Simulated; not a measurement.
## NaCl (001) on Pt(100): work function and capacitance

Wanted: Δφ, ε and EOT of NaCl (001) on Pt(100).

Calculated with an electronic-structure code; plane-wave DFT, LDA, built-in PAW.

## 1. The structure

The cell holds 8 atoms: 8 Pt. Cell: a = 3.988 Å, b = 3.988 Å, c = 23.800 Å, α = 90.0°, β = 90.0°, γ = 90.0°. Vacuum lies along c.

## 2. The bare metal

The metal alone, strained to the film's lattice, gives the work function from which the change is counted. The dipole correction removes the false field that a one-sided slab makes across the periodic vacuum, so each face gets a flat vacuum level of its own.

The input, input.yaml:

```yaml
crystal:
  lattice:
    - [3.98808225, 0.0, 0.0]
    - [0.0, 3.98808225, 0.0]
    - [0.0, 0.0, 23.7995579779]
  atoms:
    - { symbol: Pt, position: [0.0, 0.5, 0.3781582838] }
    - { symbol: Pt, position: [0.5, 0.0, 0.3781582838] }
    - { symbol: Pt, position: [0.0, 0.0, 0.4593860946] }
    - { symbol: Pt, position: [0.5, 0.5, 0.4593860946] }
    - { symbol: Pt, position: [0.0, 0.5, 0.5406139054] }
    - { symbol: Pt, position: [0.5, 0.0, 0.5406139054] }
    - { symbol: Pt, position: [0.0, 0.0, 0.6218417162] }
    - { symbol: Pt, position: [0.5, 0.5, 0.6218417162] }
kpoints:
  mp_grid: { grid: [8, 8, 1] }
hamiltonian:
  xc: lda
scf:
  occupations: { method: fermi_dirac, width: 0.1 }
  convergence: { dr2_threshold: 1.0e-09 }
efield:
  axis: 3
  dipole_correction: true
  ramp_position: 0.97
  ramp_width: 0.06
relax:
  f_tol: 0.005
  max_steps: 90
  constraints: [{ sites: [0, 1, 2, 3] }]
output:
  write_potential: true
  write_density: true
  volumetric_format: npy
```

Command:

```
> dft run input.yaml --threads 4 --pin off --max-ram 12288MiB --backend cpu --events-out ev --progress --plain --runs-dir out
```

Numbers of over 12 decimals in the logs are rounded to 6 here.

Output:

```text
Engine: dft, aarch64-unknown-linux-gnu
Pseudopotentials: kind: paw
Pseudopotential: Pt, paw, valence charge 18, recommended cutoff 420 eV (normal), Pt.paw
Functional definition: SPW92
  exchange = slater_x
  correlation = pw_c
Crystal: 8 atoms, lattice volume = 378.527 Å³
Basis set: ecut = 420 eV, 7447 PW (Γ)
Bands: 87, of which v1, the nominal top of the filled ones, is band 72 counted from 1 (71 counted from 0)
Symmetry: 16 space group operations
k-points: 15 of 64
Non-local potential: Pt, projectors of the file, l = 0: 3, l = 1: 2, l = 2: 2, l = 3: 1
PAW form: soft (Blöchl's): semilocal exchange-correlation on the pseudo side does not see the compensation charge
PAW frozen core: Pt, regenerated for the run's functional, and the local potential with it (the file was generated under x = pbe(κ = 0.804, μ = 0.219515), c = pbe(β = 0.066725))
PAW one-centre angular grid: Pt, 590 points (default); XC on 64 Gauss nodes
Initial density: superposition of atomic densities (neutral atoms: chi_scale 0, normalization atom), corrected by the library's trained network
Initial wavefunctions: pseudopotential atomic-orbital guess
Functional: x = slater, c = lda
SCF iter   1: F=—  HF=-97954.949858 eV  |F-HF|=—  |Δ(HF+E_count)|=         —  Δρ=8.19e-3  dr2=1.12e0  ethr=1.77e-3  p=0.000 e·Å  D=4.07e-14 V/Å  ΔV_dip=-0.00 eV  dr2_dipole=1.75e-7  V_vac-E_F(+/−)=5.47/5.47 eV  ⟨swp⟩=7.3  Hψ=5482  notcnv=0  defer=25
efield: sawtooth ramp at fractional position 0.9700 (set: `efield.ramp_position`, or a place that a band, a saddle search or an elastic batch's reference lends), width 0.0600; the density the first Hamiltonian is built on has a dipole p = 0.000 e·Å; the dipole correction subtracts the counter field D = 4.07e-14 V/Å, which shifts the + side's vacuum level by -0.00 eV against the − side's; the planar-averaged density in the ramp window peaks in size at 6.3e-6 e/Å³
preconditioner: auto → LDOS  [metal: Δε(μ)=0.009 eV  Ē_g=7.013 eV  σ=0.100 eV  W_gap=0.02  n_scr=88 (ndim 8)  ℏωp=17.1 eV  f_vac=0.609  D(μ)=14.48/eV (n_scr^D=122)  β→1.0]
SCF iter   2: F=—  HF=-97954.902335 eV  |F-HF|=—  |Δ(HF+E_count)|=   4.75e-2  Δρ=5.35e-3  dr2=1.67e-1  ethr=7.75e-4  p=0.000 e·Å  D=9.10e-5 V/Å  ΔV_dip=-0.00 eV  dr2_dipole=9.12e-7  V_vac-E_F(+/−)=5.97/5.98 eV  ⟨swp⟩=2.1  Hψ=1955  notcnv=0  defer=61
SCF iter   3: F=—  HF=-97954.888081 eV  |F-HF|=—  |Δ(HF+E_count)|=   1.43e-2  Δρ=2.14e-3  dr2=1.30e-1  ethr=1.16e-4  p=-0.000 e·Å  D=-1.36e-4 V/Å  ΔV_dip=0.00 eV  dr2_dipole=3.54e-6  V_vac-E_F(+/−)=5.87/5.87 eV  ⟨swp⟩=2.1  Hψ=1975  notcnv=0  defer=61
SCF iter   4: F=—  HF=-97954.878064 eV  |F-HF|=—  |Δ(HF+E_count)|=   1.00e-2  Δρ=7.93e-4  dr2=3.80e-3  ethr=9.04e-5  p=0.000 e·Å  D=2.56e-5 V/Å  ΔV_dip=-0.00 eV  dr2_dipole=4.64e-9  V_vac-E_F(+/−)=6.00/6.00 eV  ⟨swp⟩=2.1  Hψ=1658  notcnv=0  defer=61
SCF iter   5: F=—  HF=-97954.877504 eV  |F-HF|=—  |Δ(HF+E_count)|=   5.60e-4  Δρ=3.03e-4  dr2=5.96e-4  ethr=2.64e-6  p=-0.000 e·Å  D=-2.06e-5 V/Å  ΔV_dip=0.00 eV  dr2_dipole=1.25e-7  V_vac-E_F(+/−)=5.99/5.99 eV  ⟨swp⟩=3.1  Hψ=2071  notcnv=0  defer=61
SCF iter   6: F=—  HF=-97954.877550 eV  |F-HF|=—  |Δ(HF+E_count)|=   4.61e-5  Δρ=5.79e-5  dr2=4.34e-5  ethr=4.14e-7  p=-0.000 e·Å  D=-1.64e-6 V/Å  ΔV_dip=0.00 eV  dr2_dipole=1.09e-8  V_vac-E_F(+/−)=5.99/5.99 eV  ⟨swp⟩=2.4  Hψ=1781  notcnv=0  defer=61
SCF iter   7: F=—  HF=-97954.877559 eV  |F-HF|=—  |Δ(HF+E_count)|=   9.21e-6  Δρ=2.86e-5  dr2=2.34e-6  ethr=3.02e-8  p=-0.000 e·Å  D=-1.30e-6 V/Å  ΔV_dip=0.00 eV  dr2_dipole=4.28e-10  V_vac-E_F(+/−)=5.99/5.99 eV  ⟨swp⟩=2.1  Hψ=1842  notcnv=0  defer=61
SCF iter   8: F=—  HF=-97954.878124 eV  |F-HF|=—  |Δ(HF+E_count)|=   5.65e-4  Δρ=6.92e-6  dr2=4.24e-7  ethr=1.63e-9  p=-0.000 e·Å  D=-2.60e-7 V/Å  ΔV_dip=0.00 eV  dr2_dipole=2.12e-11  V_vac-E_F(+/−)=5.99/5.99 eV  ⟨swp⟩=2.9  Hψ=2409  notcnv=0  defer=59
SCF iter   9: F=—  HF=-97954.878124 eV  |F-HF|=—  |Δ(HF+E_count)|=   1.51e-7  Δρ=2.08e-6  dr2=1.60e-8  ethr=2.94e-10  p=0.000 e·Å  D=7.75e-8 V/Å  ΔV_dip=-0.00 eV  dr2_dipole=1.53e-11  V_vac-E_F(+/−)=5.99/5.99 eV  ⟨swp⟩=2.0  Hψ=1832  notcnv=0  defer=59
SCF iter  10: F=—  HF=-97954.878124 eV  |F-HF|=—  |Δ(HF+E_count)|=   1.30e-8  Δρ=6.31e-7  dr2=1.84e-9  ethr=1.11e-11  p=-0.000 e·Å  D=-9.35e-8 V/Å  ΔV_dip=0.00 eV  dr2_dipole=7.23e-12  V_vac-E_F(+/−)=5.99/5.99 eV  ⟨swp⟩=2.5  Hψ=2420  notcnv=0  defer=59
SCF iter  11: F=-97954.878124 eV  HF=-97954.878124 eV  |F-HF|=4.66e-10  |Δ(HF+E_count)|=   8.47e-9  Δρ=1.85e-7  dr2=2.97e-10  ethr=1.00e-12  p=0.000 e·Å  D=1.48e-7 V/Å  ΔV_dip=-0.00 eV  dr2_dipole=2.67e-13  V_vac-E_F(+/−)=5.99/5.99 eV  ⟨swp⟩=9.0  Hψ=7800  notcnv=0
SCF 1 converged in 11 iterations: F = -97954.878124 eV  dr2 = 2.97e-10
  greatest PAW one-centre occupation: 1.000 electrons in one spin orbital (limit 2), on the Pt atom at site 3 (counted from 0), in its partial waves of l = 0
relax step   1: F+E_penalty+E_count = -97954.87812432 eV  Δ(F+E_penalty+E_count) = +0.000e0 eV  max|allowed force component| = 9.012e-1 eV/Å  Δτ_max = 0.0000 Å  (11 SCF iters, accepted)
Initial density: handed on by an earlier stage of this run
Initial wavefunctions: those handed on with the density
iter 1 solved again at ethr=2.87e-3 eV; its pass at ethr=3.10e-3 eV (dr2=4.14e0 eV) is discarded
SCF iter   1: F=—  HF=-97955.157609 eV  |F-HF|=—  |Δ(HF+E_count)|=         —  Δρ=1.41e-2  dr2=4.02e0  ethr=2.87e-3  p=0.000 e·Å  D=3.38e-7 V/Å  ΔV_dip=-0.00 eV  dr2_dipole=1.10e0  V_vac-E_F(+/−)=5.91/5.91 eV  ⟨swp⟩=1.1  Hψ=4835  notcnv=0  defer=40
efield: sawtooth ramp at fractional position 0.9700 (set: `efield.ramp_position`, or a place that a band, a saddle search or an elastic batch's reference lends), width 0.0600; the density the first Hamiltonian is built on has a dipole p = 0.000 e·Å; the dipole correction subtracts the counter field D = 3.38e-7 V/Å, which shifts the + side's vacuum level by -0.00 eV against the − side's; the planar-averaged density in the ramp window peaks in size at 2.7e-6 e/Å³
preconditioner: auto → LDOS  [metal: Δε(μ)=0.017 eV  Ē_g=7.314 eV  σ=0.100 eV  W_gap=0.04  n_scr=88 (ndim 8)  ℏωp=17.1 eV  f_vac=0.617  D(μ)=12.31/eV (n_scr^D=98)  β→1.0]
SCF iter   2: F=—  HF=-97955.093190 eV  |F-HF|=—  |Δ(HF+E_count)|=   6.44e-2  Δρ=5.47e-3  dr2=2.96e-1  ethr=2.79e-3  p=-0.017 e·Å  D=-8.14e-3 V/Å  ΔV_dip=0.19 eV  dr2_dipole=2.19e-2  V_vac-E_F(+/−)=6.16/5.97 eV  ⟨swp⟩=2.0  Hψ=1572  notcnv=0  defer=40
[...]
SCF iter   8: F=—  HF=-97955.060838 eV  |F-HF|=—  |Δ(HF+E_count)|=   1.41e-7  Δρ=3.04e-6  dr2=8.71e-8  ethr=4.27e-10  p=0.002 e·Å  D=1.01e-3 V/Å  ΔV_dip=-0.02 eV  dr2_dipole=1.07e-8  V_vac-E_F(+/−)=5.93/5.96 eV  ⟨swp⟩=1.8  Hψ=1649  notcnv=0  defer=55
SCF iter   9: F=—  HF=-97955.060839 eV  |F-HF|=—  |Δ(HF+E_count)|=   2.13e-8  Δρ=1.50e-6  dr2=1.91e-8  ethr=6.05e-11  p=0.002 e·Å  D=1.01e-3 V/Å  ΔV_dip=-0.02 eV  dr2_dipole=5.51e-10  V_vac-E_F(+/−)=5.93/5.96 eV  ⟨swp⟩=2.0  Hψ=1608  notcnv=0  defer=55
SCF iter  10: F=—  HF=-97955.060839 eV  |F-HF|=—  |Δ(HF+E_count)|=   6.18e-9  Δρ=5.77e-7  dr2=3.71e-9  ethr=1.33e-11  p=0.002 e·Å  D=1.01e-3 V/Å  ΔV_dip=-0.02 eV  dr2_dipole=1.65e-11  V_vac-E_F(+/−)=5.93/5.96 eV  ⟨swp⟩=2.2  Hψ=1768  notcnv=0  defer=55
SCF iter  11: F=-97955.060839 eV  HF=-97955.060839 eV  |F-HF|=4.51e-10  |Δ(HF+E_count)|=   1.44e-9  Δρ=2.40e-7  dr2=6.95e-10  ethr=1.00e-12  p=0.002 e·Å  D=1.01e-3 V/Å  ΔV_dip=-0.02 eV  dr2_dipole=2.14e-11  V_vac-E_F(+/−)=5.93/5.96 eV  ⟨swp⟩=9.0  Hψ=8090  notcnv=0
SCF 3 converged in 11 iterations: F = -97955.060839 eV  dr2 = 6.95e-10
relax step   3: F+E_penalty+E_count = -97955.06083851 eV  Δ(F+E_penalty+E_count) = -2.061e-2 eV  max|allowed force component| = 1.105e-2 eV/Å  Δτ_max = 0.0470 Å  (11 SCF iters, accepted)
SCF iter   1: F=—  HF=-97955.060408 eV  |F-HF|=—  |Δ(HF+E_count)|=         —  Δρ=2.83e-4  dr2=4.90e-4  ethr=1.47e-6  p=0.002 e·Å  D=1.01e-3 V/Å  ΔV_dip=-0.02 eV  dr2_dipole=1.05e-4  V_vac-E_F(+/−)=5.93/5.96 eV  ⟨swp⟩=2.4  Hψ=2478  notcnv=0  defer=55
efield: sawtooth ramp at fractional position 0.9700 (set: `efield.ramp_position`, or a place that a band, a saddle search or an elastic batch's reference lends), width 0.0600; the density the first Hamiltonian is built on has a dipole p = 0.002 e·Å; the dipole correction subtracts the counter field D = 1.01e-3 V/Å, which shifts the + side's vacuum level by -0.02 eV against the − side's; the planar-averaged density in the ramp window peaks in size at 1.9e-6 e/Å³
preconditioner: auto → LDOS  [metal: Δε(μ)=0.015 eV  Ē_g=7.334 eV  σ=0.100 eV  W_gap=0.04  n_scr=88 (ndim 8)  ℏωp=17.1 eV  f_vac=0.618  D(μ)=12.81/eV (n_scr^D=114)  β→1.0]
SCF iter   2: F=—  HF=-97955.060387 eV  |F-HF|=—  |Δ(HF+E_count)|=   2.10e-5  Δρ=1.11e-4  dr2=1.23e-4  ethr=3.40e-7  p=0.002 e·Å  D=1.17e-3 V/Å  ΔV_dip=-0.03 eV  dr2_dipole=1.45e-5  V_vac-E_F(+/−)=5.93/5.96 eV  ⟨swp⟩=2.0  Hψ=2128  notcnv=0  defer=55
SCF iter   3: F=—  HF=-97955.060363 eV  |F-HF|=—  |Δ(HF+E_count)|=   2.43e-5  Δρ=5.13e-5  dr2=1.81e-5  ethr=8.53e-8  p=0.002 e·Å  D=9.54e-4 V/Å  ΔV_dip=-0.02 eV  dr2_dipole=3.81e-9  V_vac-E_F(+/−)=5.93/5.96 eV  ⟨swp⟩=2.1  Hψ=1914  notcnv=0  defer=55
SCF iter   4: F=—  HF=-97955.060363 eV  |F-HF|=—  |Δ(HF+E_count)|=   5.51e-7  Δρ=1.07e-5  dr2=6.58e-7  ethr=1.26e-8  p=0.002 e·Å  D=9.96e-4 V/Å  ΔV_dip=-0.02 eV  dr2_dipole=2.99e-9  V_vac-E_F(+/−)=5.93/5.96 eV  ⟨swp⟩=2.7  Hψ=2045  notcnv=0  defer=55
SCF iter   5: F=—  HF=-97955.060908 eV  |F-HF|=—  |Δ(HF+E_count)|=   5.45e-4  Δρ=4.52e-6  dr2=1.69e-7  ethr=4.57e-10  p=0.002 e·Å  D=1.01e-3 V/Å  ΔV_dip=-0.02 eV  dr2_dipole=5.42e-11  V_vac-E_F(+/−)=5.93/5.96 eV  ⟨swp⟩=2.1  Hψ=2093  notcnv=0  defer=55
SCF iter   6: F=—  HF=-97955.060908 eV  |F-HF|=—  |Δ(HF+E_count)|=   3.89e-8  Δρ=2.40e-6  dr2=7.95e-8  ethr=1.17e-10  p=0.002 e·Å  D=1.01e-3 V/Å  ΔV_dip=-0.02 eV  dr2_dipole=1.30e-10  V_vac-E_F(+/−)=5.93/5.96 eV  ⟨swp⟩=1.5  Hψ=1504  notcnv=0  defer=55
SCF iter   7: F=—  HF=-97955.060908 eV  |F-HF|=—  |Δ(HF+E_count)|=   1.23e-8  Δρ=9.87e-7  dr2=1.19e-8  ethr=5.52e-11  p=0.002 e·Å  D=1.01e-3 V/Å  ΔV_dip=-0.02 eV  dr2_dipole=7.95e-11  V_vac-E_F(+/−)=5.93/5.96 eV  ⟨swp⟩=1.2  Hψ=1318  notcnv=0  defer=55
SCF iter   8: F=-97955.060908 eV  HF=-97955.060908 eV  |F-HF|=5.24e-10  |Δ(HF+E_count)|=   3.19e-9  Δρ=2.88e-7  dr2=5.10e-10  ethr=1.00e-12  p=0.002 e·Å  D=1.01e-3 V/Å  ΔV_dip=-0.02 eV  dr2_dipole=2.89e-12  V_vac-E_F(+/−)=5.93/5.96 eV  ⟨swp⟩=7.9  Hψ=8742  notcnv=0
SCF 4 converged in 8 iterations: F = -97955.060908 eV  dr2 = 5.10e-10
relax step   4: F+E_penalty+E_count = -97955.06090835 eV  Δ(F+E_penalty+E_count) = -6.983e-5 eV  max|allowed force component| = 2.735e-4 eV/Å  Δτ_max = 0.0038 Å  (8 SCF iters, accepted)
NSCF: frozen V_eff on 15 k-points
the band table was solved once a step of the walk had ended and its energy, with any forces and stress, was formed, with the checks that follow a solve (6589 applications of the Hamiltonian). They found nothing against the state; the energy, forces and stress were not computed again (output.eigenvalues in the input reference)
WARN: The output density's exchange-correlation potential varies sharply where the density is thin. Do not read a vacuum level from v_tot or v_xc, or from such a field of the output density. On a cell that repeats whose density bears no net charge and no dipole along the vacuum's axis use v_es (v_loc + v_h of the components); under efield.dipole_correction with no amplitude use v_es + v_field, which holds any externa [...]
SCF converged after 8 iterations
Free energy (F): -97955.060908 eV
Harris-Foulkes:  -97955.060908 eV  (|F-HF|=5.24e-10)
Internal energy: -97954.645591 eV  (E = F + TS)
E sigma→0 (E₀):  -97954.853250 eV
Entropy (-TS):   -0.415317 eV (-51.915 meV/atom)
Fermi energy:    3.268696 eV
Dipole field:    D = 0.001004 V/Å  (p = 0.002101 e·Å, saw-weighted, corrected)
Work function:   Φ+ = 5.9328 eV   Φ− = 5.9567 eV
Levels:          The Fermi level and band energies are counted from a zero that moves with the ramp; work functions are not
--- Per-component energies (eV) ---
  E_band       = -3881.284052
  E_kinetic    = 5098.559504
  E_local      = -236348.987491  (includes V_loc(G=0)·N_el)
  E_nonlocal   = 1659.140742
  E_hartree    = 115241.037422
  E_xc         = -2075.060410
  E_vxc        = -2411.386848  (∫ρ·V_xc dr)
  E_paw        = -73422.217848  (= ΣΔE_a)
  E_vpaw       = -2360.697057  (= ΣTr[D̂ρ^β])
  E_aug_tail   = 0.001363  (compensation charges beyond the density's cutoff)
  E_efield     = 0.000001  (sawtooth field / dipole correction)
  E_vefield    = 0.010992  (∫n·V_field dr)
  E_ewald      = 91889.170169
  E_core_change = 3.710956  (= ΣΔE_core)
  E_smearing   = -0.415317  (= −TS)
  E_closure    = 0.000000  (closes the sum)
  Σ components = -97955.060908   (vs F -97955.060908, Δ=0.00e0)
--- Forces (eV/Å), atoms counted from 1 ---
  atom   1  Pt    -0.00000000    -0.00000000     0.84929441
  atom   2  Pt    -0.00000000     0.00000000     0.84929441
  atom   3  Pt    -0.00000000     0.00000000    -0.84925762
  atom   4  Pt    -0.00000000     0.00000000    -0.84925762
  atom   5  Pt     0.00000000     0.00000000     0.00023516
  atom   6  Pt     0.00000000     0.00000000     0.00023516
  atom   7  Pt     0.00000000    -0.00000000    -0.00027347
  atom   8  Pt     0.00000000    -0.00000000    -0.00027347
  max |Σ_I F_I| component: 3.06e-6 eV/Å
--- Band table (eV; the first three rows and the last of 15) ---
  k-point 0: bands = [... 68 lower, 3.3604, 3.3702, 3.4802, 3.5152, 3.5152, 3.7603, 3.9710, 4.1708, ... 11 higher]
  k-point 1: bands = [... 68 lower, 3.0064, 3.2098, 3.2358, 3.2650, 3.5114, 3.6458, 3.8999, 4.3627, ... 11 higher]
  k-point 2: bands = [... 68 lower, 2.7414, 2.7610, 2.8047, 3.0756, 3.4757, 3.5036, 3.6401, 3.6499, ... 11 higher]
  k-point 14: bands = [... 68 lower, 3.3367, 3.3367, 3.3597, 3.3597, 4.2855, 4.2855, 4.3091, 4.3091, ... 11 higher]
--- Relaxed structure (4 steps of the walk, 4 accepted, 0 SCFs on fresh bases) ---
  F+E_penalty+E_count = -97955.06090835 eV   max|allowed force component| = 2.735e-4 eV/Å
  atoms:
    - { symbol: Pt, position: [0.0, 0.5, 0.378158] }
    - { symbol: Pt, position: [0.5, 0.0, 0.378158] }
    - { symbol: Pt, position: [0.0, 0.0, 0.459386] }
    - { symbol: Pt, position: [0.5, 0.5, 0.459386] }
    - { symbol: Pt, position: [0, 0.5, 0.536760] }
    - { symbol: Pt, position: [0.5, 0, 0.536760] }
    - { symbol: Pt, position: [0, 0, 0.612923] }
    - { symbol: Pt, position: [0.5, 0.5, 0.612923] }
```

It took 51 s on 4 threads of Arm Neoverse V1, shared host; peak memory 1 GiB.

Step by step:

```csv
step,energy less that of the first step (eV),largest force component (eV/Å)
1,0.0000,0.9012
2,-0.1621,0.5449
3,-0.1827,0.0111
4,-0.1828,0.0003
```

Forces are held to the 16 operations that the run works with; a distortion that breaks them can't arise in this run.

The atoms that moved most (Å):

```csv
atom,dx,dy,dz,length
Pt7,0.000,0.000,-0.212,0.212
Pt8,0.000,0.000,-0.212,0.212
Pt5,0.000,0.000,-0.092,0.092
Pt6,0.000,0.000,-0.092,0.092
```

Numbers from this step:

```
energy at zero smearing        : -97954.8532 eV
work function, upper face      : 5.933 eV
work function, lower face      : 5.957 eV
dipole along the normal        : 0.002101 e·Å
step between the vacuum levels : -0.02390 eV
```

Running mean over 1.933 and then 2.82 Å of the planar mean; the ramp of the sawtooth is left out. The electron's electrostatic potential energy less the Fermi level by z:

```csv
z (Å),electron's electrostatic potential energy less the Fermi level (eV)
3.0,5.96
3.5,5.96
4.0,5.96
4.5,5.95
5.0,5.94
5.5,5.90
6.0,5.69
6.5,4.89
7.0,3.06
7.5,0.380
8.0,-2.59
8.5,-5.57
9.0,-8.31
9.5,-10.3
10.0,-11.3
10.5,-11.8
11.0,-12.1
11.5,-12.3
12.0,-12.5
12.5,-12.7
13.0,-12.6
13.5,-12.3
14.0,-11.4
14.5,-9.47
15.0,-6.59
15.5,-3.36
16.0,-0.234
16.5,2.58
17.0,4.61
17.5,5.58
18.0,5.85
18.5,5.91
19.0,5.93
19.5,5.93
20.0,5.93
20.5,5.93
```

The relaxation took 4 steps and lowered the energy by 0.18 eV; the largest force on the free atoms ends at 2.7e-4 eV/Å.

The work function of the upper face is 5.93 eV.

[end of part 1 of 7]

[Logs are printed without paths, hosts, clocks, repeated set-up lines and the standing remarks that a program may print on its own settings, such as how far it seeks lower states.]

[Hosts, paths, dates, database ids (printed as entryN), source tags and the programs' standing remarks are cut or masked in the printed files.]

[Maps of the electrostatic potential energy from the program leave out the sawtooth potential of an applied field or a dipole correction, so their vacuum need not be flat; planar profiles and work functions include it.]
